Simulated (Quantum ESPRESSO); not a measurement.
# CsPbBr3 (cubic perovskite type): gap and tunnelling decay against the lattice constant, part 3 of 4

How does squeezing or stretching CsPbBr3 (cubic perovskite type) change its quality as a tunnel barrier?

Quantum ESPRESSO 7.5; plane-wave DFT, PBE, GBRV ultrasoft pseudopotentials.

So far: The starting structure; Self-consistent run, a = 5.728 Å; Complex band structure, a = 5.728 Å; Ground state, a = 5.911 Å.

## (5) Complex bands with pwcond.x, a = 5.911 Å

Level of this step: complex band structure by pwcond; plane-wave DFT, PBE, GBRV ultrasoft pseudopotentials (Quantum ESPRESSO).

The input, a1.cbs.in:

```
&inputcond
  outdir = './out'
  prefixl = 'a1.scf'
  band_file = 'a1.cbs'
  ikind = 0
  ewind = 4.0
  epsproj = 1e-05
  nz1 = 7
  energy0 = 5.98
  denergy = -0.23
/
3
  0.00000000 0.00000000 1.00000000
  0.50000000 0.00000000 1.00000000
  0.50000000 0.50000000 1.00000000
31
```

Command:

```
$ OMP_NUM_THREADS=1 mpirun -n 4 pwcond.x -in a1.cbs.in > a1.cbs.out
```

The program printed:

```text
[banner, memory and clock lines left out]
Program PWCOND v.7.5 starts
[citation notice left out]

[...]
./out/a1.scf.save/

[...]
negative rho (up, down):  1.327E-02 0.000E+00
     Reading collected, re-writing distributed wavefunctions

===== INPUT FILE containing the left lead =====

     GEOMETRY:

     lattice parameter (alat)  =      11.1702  a.u.
     the volume                =    1393.7327 (a.u.)^3
     the cross section         =     124.7727 (a.u.)^2
     l of the unit cell        =       1.0000 (alat)
[...]
-0.0784247   0.0000000   5.7500000
 Left moving states:
   k1(2pi/a)   k2(2pi/a)   E-Ef (eV)
   0.0784247   0.0000000   5.7500000
[... further energies and points left out ...]
---  E-Ef =   -0.6900000  k =    0.5000000   0.5000000
---  ie =         30  ik =          3
 Nchannels of the left tip =            0
 Right moving states:
   k1(2pi/a)   k2(2pi/a)   E-Ef (eV)
 Left moving states:
   k1(2pi/a)   k2(2pi/a)   E-Ef (eV)

---  E-Ef =   -0.9200000  k =    0.5000000   0.5000000
---  ie =         31  ik =          3
 Nchannels of the left tip =            0
 Right moving states:
   k1(2pi/a)   k2(2pi/a)   E-Ef (eV)
 Left moving states:
   k1(2pi/a)   k2(2pi/a)   E-Ef (eV)

[...]
```

Elapsed: 18 min, on 4 MPI ranks of Arm Neoverse V1, shared host; peak memory 0.8 GiB.

This step gave:

```
peak of the smallest κ at (1/2, 0)   : 0.151 Å⁻¹
peak of the smallest κ at (1/2, 1/2) : 0.104 Å⁻¹
```

K across = (0, 0) in the cell's reciprocal vectors; values within 0.0025 1/Å of each other count once, columns are sorted by size at each energy, a dash where no further value was kept. Table of Im kz of the slowest decaying states by energy, zero at the highest filled level of the SCF mesh:

```tsv
energy (eV)	decay 1 (Å⁻¹)	decay 2 (Å⁻¹)	decay 3 (Å⁻¹)
-0.92	0.13	0.431	0.533
-0.69	0.151	0.442	0.55
-0.46	0.165	0.449	0.558
-0.23	0.174	0.451	0.563
0.00	0.18	0.45	0.564
0.23	0.183	0.446	0.562
0.46	0.184	0.439	0.558
0.69	0.183	0.43	0.553
0.92	0.179	0.418	0.545
1.15	0.173	0.404	0.535
1.38	0.165	0.386	0.524
1.61	0.154	0.367	0.51
1.84	0.14	0.343	0.495
2.07	0.121	0.316	0.478
2.30	0.095	0.283	0.459
2.53	0.051	0.243	0.437
2.76	0.191	0.413	0.48
2.99	0.112	0.385	0.445
3.22	0.353	0.406	0.475
3.45	0.315	0.361	0.45
3.68	0.27	0.307	0.423
3.91	0.024	0.21	0.239
4.14	0.115	0.13	0.354
4.37	0.31	0.447	0.746
4.60	0.06	0.252	0.355
4.83	0.118	0.165	0.225
5.06	0.153	0.413	0.842
5.29	0.076	0.085	0.181
5.52	0.026	0.115	0.147
5.75	0.123	0.161	0.184
5.98	0.022	0.08	0.12
```

## (6) Self-consistent run, a = 6.093 Å

The input, a2.scf.in:

```
&control
  prefix = 'a2.scf'
  outdir = './out'
  pseudo_dir = './pseudo'
  calculation = 'scf'
  tprnfor = .true.
/
&system
  ibrav = 0
  nat = 5
  ntyp = 3
  ecutwfc = 40
  ecutrho = 200
  occupations = 'fixed'
  nbnd = 26
/
&electrons
  conv_thr = 1e-09
  mixing_beta = 0.6
  electron_maxstep = 120
/
ATOMIC_SPECIES
  Cs  132.9055  cs_pbe_v1.uspp.F.UPF
  Br  79.9040  br_pbe_v1.4.uspp.F.UPF
  Pb  207.2000  pb_pbe_v1.uspp.F.UPF
CELL_PARAMETERS angstrom
  6.09300000000000 0.00000000000000 0.00000000000000
  0.00000000000000 6.09300000000000 0.00000000000000
  0.00000000000000 0.00000000000000 6.09300000000000
ATOMIC_POSITIONS crystal
  Cs  0.000000000000 0.000000000000 0.000000000000
  Br  0.500000000000 0.500000000000 0.000000000000
  Pb  0.500000000000 0.500000000000 0.500000000000
  Br  0.500000000000 0.000000000000 0.500000000000
  Br  0.000000000000 0.500000000000 0.500000000000
K_POINTS automatic
  4 4 4 0 0 0
```

Command:

```
$ OMP_NUM_THREADS=1 mpirun -n 4 pw.x -nk 4 -in a2.scf.in > a2.scf.out
```

The program printed:

```text
[banner, memory and clock lines left out]
Program PWSCF v.7.5 starts
[...]
Message from routine setup:
[...]
number of electrons       =        44.00
     number of Kohn-Sham states=           26
     kinetic-energy cutoff     =      40.0000  Ry
     charge density cutoff     =     200.0000  Ry
[...]
number of k points=    10
[...]
Dense  grid:    72743 G-vectors     FFT dimensions: (  54,  54,  54)
[...]
negative rho (up, down):  1.391E-02 0.000E+00
     Starting wfcs are   34 randomized atomic wfcs
[...]
negative rho (up, down):  1.298E-02 0.000E+00
[...]
estimated scf accuracy    <       0.17660321 Ry
[...]
negative rho (up, down):  1.320E-02 0.000E+00
[...]
estimated scf accuracy    <       0.02769822 Ry
[...]
negative rho (up, down):  1.311E-02 0.000E+00
[...]
estimated scf accuracy    <       0.00108070 Ry
[...]
negative rho (up, down):  1.311E-02 0.000E+00
[...]
estimated scf accuracy    <       0.00003672 Ry
[...]
negative rho (up, down):  1.319E-02 0.000E+00
[...]
estimated scf accuracy    <       0.00000481 Ry
[...]
negative rho (up, down):  1.321E-02 0.000E+00
[...]
estimated scf accuracy    <       0.00000030 Ry
[...]
negative rho (up, down):  1.321E-02 0.000E+00
[...]
estimated scf accuracy    <       0.00000002 Ry
[...]
negative rho (up, down):  1.321E-02 0.000E+00
[...]
estimated scf accuracy    <          2.2E-09 Ry
[...]
negative rho (up, down):  1.321E-02 0.000E+00
[...]
highest occupied, lowest unoccupied level (ev):     2.3902    4.3137
!    total energy              =    -368.24202217 Ry
     estimated scf accuracy    <          7.1E-11 Ry
[...]
one-electron contribution =    -106.80332111 Ry
     hartree contribution      =      71.49261850 Ry
     xc contribution           =    -172.00128987 Ry
     ewald contribution        =    -160.93002969 Ry
     convergence has been achieved in   9 iterations
     negative rho (up, down):  1.321E-02 0.000E+00
[...]
Total force =     0.000000     Total SCF correction =     0.000000
[...]
```

It took 17 s on 4 MPI ranks; peak memory 0.44 GiB.

Numbers from this step:

| Quantity | Value |
| --- | --- |
| free energy | -5010.1879 eV |
| valence top, on the run's zero | 2.390 eV |
| conduction bottom, on the run's zero | 4.314 eV |
| gap by band count | 1.923 eV |

The run needed 9 iterations to bring the estimated error under 1e-09 Ry.

## (7) Complex band structure, a = 6.093 Å

a2.cbs.in is the input of step 5 with these lines changed:

```diff
@@ -2,4 +2,4 @@
   outdir = './out'
-  prefixl = 'a1.scf'
-  band_file = 'a1.cbs'
+  prefixl = 'a2.scf'
+  band_file = 'a2.cbs'
   ikind = 0
```

Command:

```
$ OMP_NUM_THREADS=1 mpirun -n 4 pwcond.x -in a2.cbs.in > a2.cbs.out
```

The program printed:

```text
[banner, memory and clock lines left out]
Program PWCOND v.7.5 starts
[citation notice left out]

[...]
./out/a2.scf.save/

[...]
negative rho (up, down):  1.321E-02 0.000E+00
     Reading collected, re-writing distributed wavefunctions

===== INPUT FILE containing the left lead =====

     GEOMETRY:

     lattice parameter (alat)  =      11.5141  a.u.
     the volume                =    1526.4765 (a.u.)^3
     the cross section         =     132.5745 (a.u.)^2
     l of the unit cell        =       1.0000 (alat)
[...]
-0.0649996   0.0000000   5.7500000
  -0.0650644  -0.0000000   5.7500000
  -0.3156802   0.0000000   5.7500000
[... further energies and points left out ...]
---  E-Ef =   -0.6900000  k =    0.5000000   0.5000000
---  ie =         30  ik =          3
 Nchannels of the left tip =            0
 Right moving states:
   k1(2pi/a)   k2(2pi/a)   E-Ef (eV)
 Left moving states:
   k1(2pi/a)   k2(2pi/a)   E-Ef (eV)

---  E-Ef =   -0.9200000  k =    0.5000000   0.5000000
---  ie =         31  ik =          3
 Nchannels of the left tip =            0
 Right moving states:
   k1(2pi/a)   k2(2pi/a)   E-Ef (eV)
 Left moving states:
   k1(2pi/a)   k2(2pi/a)   E-Ef (eV)

[...]
```

Wall time 13 min (4 MPI ranks); peak memory 0.54 GiB.

This step gave:

```
peak of the smallest κ at (1/2, 0)   : 0.162 Å⁻¹
peak of the smallest κ at (1/2, 1/2) : 0.122 Å⁻¹
```

K across = (0, 0) in the cell's reciprocal vectors; values within 0.0025 1/Å of each other count once, columns are sorted by size at each energy, a dash where no further value was kept. The Im kz of the slowest decaying states by energy, zero at the highest filled level of the SCF mesh:

```tsv
energy (eV)	decay 1 (Å⁻¹)	decay 2 (Å⁻¹)	decay 3 (Å⁻¹)
-0.92	0.091	0.379	0.442
-0.69	0.132	0.417	0.498
-0.46	0.156	0.439	0.536
-0.23	0.17	0.453	0.563
0.00	0.18	0.46	0.573
0.23	0.186	0.463	0.579
0.46	0.19	0.461	0.581
0.69	0.19	0.457	0.58
0.92	0.188	0.45	0.576
1.15	0.184	0.44	0.571
1.38	0.177	0.427	0.563
1.61	0.168	0.411	0.553
1.84	0.155	0.393	0.542
2.07	0.139	0.371	0.529
2.30	0.117	0.346	0.514
2.53	0.085	0.316	0.497
2.76	0.281	0.478	0.56
2.99	0.236	0.457	0.531
3.22	0.177	0.433	0.501
3.45	0.07	0.405	0.467
3.68	0.374	0.429	0.509
3.91	0.005	0.338	0.386
4.14	0.032	0.294	0.336
4.37	0.239	0.272	0.432
4.60	0.157	0.181	0.399
4.83	0.36	0.454	0.464
5.06	0.094	0.314	0.325
5.29	0.12	0.256	0.905
5.52	0.093	0.125	0.15
5.75	0.03	0.108	0.152
5.98	0.057	0.091	0.145
```

K across = (1/2, 0) in the cell's reciprocal vectors; values within 0.0025 1/Å of each other count once, columns are sorted by size at each energy, a dash where no further value was kept. The Im kz of the slowest decaying states by energy, zero at the highest filled level of the SCF mesh:

```tsv
energy (eV)	decay 1 (Å⁻¹)	decay 2 (Å⁻¹)	decay 3 (Å⁻¹)
-0.92	0.207	0.451	0.622
-0.69	0.316	0.511	0.655
-0.46	0.062	0.376	0.556
-0.23	0.117	0.413	0.593
0.00	0.14	0.436	0.624
0.23	0.153	0.448	0.651
0.46	0.16	0.452	0.667
0.69	0.162	0.449	0.656
0.92	0.16	0.44	0.644
1.15	0.155	0.424	0.631
1.38	0.146	0.401	0.617
1.61	0.134	0.369	0.602
1.84	0.116	0.325	0.586
2.07	0.091	0.26	0.568
2.30	0.044	0.133	0.549
2.53	0.528	0.678	0.687
2.76	0.03	0.505	0.66
2.99	0.23	0.48	0.641
3.22	0.305	0.45	0.62
3.45	0.361	0.411	0.597
3.68	0.387	0.573	0.591
3.91	0.382	0.547	0.55
4.14	0.325	0.426	0.497
4.37	0.266	0.45	0.472
4.60	0.19	0.356	0.432
4.83	0.024	0.19	0.404
5.06	0.349	0.383	0.424
5.29	0.025	0.069	0.271
5.52	0.144	0.156	0.199
5.75	0.143	0.214	0.219
5.98	0.108	0.163	0.246
```

K across = (1/2, 1/2) in the cell's reciprocal vectors; values within 0.0025 1/Å of each other count once, columns are sorted by size at each energy, a dash where no further value was kept. The Im kz of the slowest decaying states by energy, zero at the highest filled level of the SCF mesh:

```tsv
energy (eV)	decay 1 (Å⁻¹)	decay 2 (Å⁻¹)	decay 3 (Å⁻¹)
-0.92	0.175	0.253	0.552
-0.69	0.272	0.397	0.451
-0.23	0.356	0.597	0.711
0.00	0.007	0.374	0.604
0.46	0.114	0.383	0.612
0.69	0.122	0.375	0.612
1.15	0.116	0.336	0.606
1.38	0.104	0.3	0.6
1.61	0.084	0.243	0.593
2.07	0.572	0.759	0.795
2.30	0.559	0.744	0.777
2.76	0.278	0.526	0.708
2.99	0.333	0.506	0.688
3.45	0.407	0.459	0.641
3.68	0.43	0.436	0.614
3.91	0.396	0.466	0.585
4.37	0.31	0.518	0.523
4.60	0.249	0.479	0.515
5.06	0.057	0.382	0.402
5.29	0.078	0.315	0.323
5.75	0.286	0.461	0.532
5.98	0.119	0.158	0.168
```

## (8) Self-consistent run, a = 6.276 Å

a3.scf.in is the input of step 6 with these lines changed:

```diff
@@ -1,3 +1,3 @@
 &control
-  prefix = 'a2.scf'
+  prefix = 'a3.scf'
   outdir = './out'
@@ -26,5 +26,5 @@
 CELL_PARAMETERS angstrom
-  6.09300000000000 0.00000000000000 0.00000000000000
-  0.00000000000000 6.09300000000000 0.00000000000000
-  0.00000000000000 0.00000000000000 6.09300000000000
+  6.27600000000000 0.00000000000000 0.00000000000000
+  0.00000000000000 6.27600000000000 0.00000000000000
+  0.00000000000000 0.00000000000000 6.27600000000000
 ATOMIC_POSITIONS crystal
```

Command:

```
$ OMP_NUM_THREADS=1 mpirun -n 4 pw.x -nk 4 -in a3.scf.in > a3.scf.out
```

The program printed:

```text
[banner, memory and clock lines left out]
Program PWSCF v.7.5 starts
[...]
Message from routine setup:
[...]
number of electrons       =        44.00
     number of Kohn-Sham states=           26
     kinetic-energy cutoff     =      40.0000  Ry
     charge density cutoff     =     200.0000  Ry
[...]
number of k points=    10
[...]
Dense  grid:    79597 G-vectors     FFT dimensions: (  54,  54,  54)
[...]
negative rho (up, down):  1.443E-02 0.000E+00
     Starting wfcs are   34 randomized atomic wfcs
[...]
negative rho (up, down):  1.332E-02 0.000E+00
[...]
estimated scf accuracy    <       0.21614715 Ry
[...]
negative rho (up, down):  1.358E-02 0.000E+00
[...]
estimated scf accuracy    <       0.03970141 Ry
[...]
negative rho (up, down):  1.345E-02 0.000E+00
[...]
estimated scf accuracy    <       0.00141243 Ry
[...]
negative rho (up, down):  1.345E-02 0.000E+00
[...]
estimated scf accuracy    <       0.00003304 Ry
[...]
negative rho (up, down):  1.353E-02 0.000E+00
[...]
estimated scf accuracy    <       0.00000487 Ry
[...]
negative rho (up, down):  1.354E-02 0.000E+00
[...]
estimated scf accuracy    <       0.00000026 Ry
[...]
negative rho (up, down):  1.353E-02 0.000E+00
[...]
estimated scf accuracy    <       0.00000002 Ry
[...]
negative rho (up, down):  1.353E-02 0.000E+00
[...]
highest occupied, lowest unoccupied level (ev):     1.3846    3.5142
!    total energy              =    -368.22945988 Ry
     estimated scf accuracy    <          8.7E-10 Ry
[...]
one-electron contribution =    -114.11379277 Ry
     hartree contribution      =      74.02579201 Ry
     xc contribution           =    -171.90393986 Ry
     ewald contribution        =    -156.23751926 Ry
     convergence has been achieved in   8 iterations
     negative rho (up, down):  1.353E-02 0.000E+00
[...]
Total force =     0.000000     Total SCF correction =     0.000000
[...]
```

Run time: 16 s. Hardware: 4 MPI ranks; peak memory 0.61 GiB.

Read from the output:

* free energy: -5010.0170 eV
* valence top, on the run's zero: 1.385 eV
* conduction bottom, on the run's zero: 3.514 eV
* gap by band count: 2.130 eV

## (9) Complex band structure, a = 6.276 Å

a3.cbs.in is the input of step 7 with these lines changed:

```diff
@@ -2,4 +2,4 @@
   outdir = './out'
-  prefixl = 'a2.scf'
-  band_file = 'a2.cbs'
+  prefixl = 'a3.scf'
+  band_file = 'a3.cbs'
   ikind = 0
```

Command:

```
$ OMP_NUM_THREADS=1 mpirun -n 4 pwcond.x -in a3.cbs.in > a3.cbs.out
```

The program printed:

```text
[banner, memory and clock lines left out]
Program PWCOND v.7.5 starts
[citation notice left out]

[...]
./out/a3.scf.save/

[...]
negative rho (up, down):  1.353E-02 0.000E+00
     Reading collected, re-writing distributed wavefunctions

===== INPUT FILE containing the left lead =====

     GEOMETRY:

     lattice parameter (alat)  =      11.8599  a.u.
     the volume                =    1668.1896 (a.u.)^3
     the cross section         =     140.6577 (a.u.)^2
     l of the unit cell        =       1.0000 (alat)
[...]
Right moving states:
   k1(2pi/a)   k2(2pi/a)   E-Ef (eV)
   0.3731551  -0.0000000  -0.6900000
   0.3731551  -0.0000000  -0.6900000
 Left moving states:
   k1(2pi/a)   k2(2pi/a)   E-Ef (eV)
  -0.3731551  -0.0000000  -0.6900000
  -0.3731551  -0.0000000  -0.6900000

---  E-Ef =   -0.9200000  k =    0.5000000   0.5000000
---  ie =         31  ik =          3
 Nchannels of the left tip =            2
 Right moving states:
   k1(2pi/a)   k2(2pi/a)   E-Ef (eV)
   0.1723643  -0.0000000  -0.9200000
   0.1723643  -0.0000000  -0.9200000
 Left moving states:
   k1(2pi/a)   k2(2pi/a)   E-Ef (eV)
  -0.1723642  -0.0000000  -0.9200000
  -0.1723642  -0.0000000  -0.9200000

[...]
```

Wall time 14 min (4 MPI ranks); peak memory 0.56 GiB; 56 min of CPU time.

This step gave:

```
peak of the smallest κ at the zone centre : 0.195 Å⁻¹
energy of the peak at the zone centre     : 0.69 eV
peak of the smallest κ at (1/2, 0)        : 0.17 Å⁻¹
peak of the smallest κ at (1/2, 1/2)      : 0.138 Å⁻¹
```

K across = (0, 0) in the cell's reciprocal vectors; values within 0.0025 1/Å of each other count once, columns are sorted by size at each energy, a dash where no further value was kept. The Im kz of the slowest decaying states by energy, zero at the highest filled level of the SCF mesh:

```tsv
energy (eV)	decay 1 (Å⁻¹)	decay 2 (Å⁻¹)	decay 3 (Å⁻¹)
-0.92	0.07	0.073	0.232
-0.69	0.096	0.329	0.369
-0.23	0.164	0.433	0.516
0.00	0.179	0.454	0.555
0.46	0.193	0.473	0.59
0.69	0.195	0.474	0.594
1.15	0.191	0.465	0.594
1.38	0.185	0.455	0.59
1.61	0.177	0.443	0.584
2.07	0.149	0.41	0.565
2.30	0.128	0.389	0.553
2.76	0.046	0.336	0.523
2.99	0.301	0.506	0.591
3.45	0.203	0.463	0.535
3.68	0.117	0.438	0.504
3.91	0.409	0.469	0.56
4.37	0.026	0.338	0.387
4.60	0.291	0.334	0.472
5.06	0.026	0.133	0.161
5.29	0.089	0.433	0.438
5.75	0.088	0.103	0.194
5.98	0.086	0.134	0.151
```

(Continued in part 4 of 4.)

[Logs are printed without paths, hosts, clocks, repeated set-up lines and the standing remarks that a program may print on its own settings, such as how far it seeks lower states.]

[Hosts, paths, dates, database ids (printed as entryN), source tags and the programs' standing remarks are cut or masked in the printed files.]

[Maps of the electrostatic potential energy from the unnamed code leave out the sawtooth potential of an applied field or a dipole correction, so their vacuum need not be flat; planar profiles and work functions include it.]
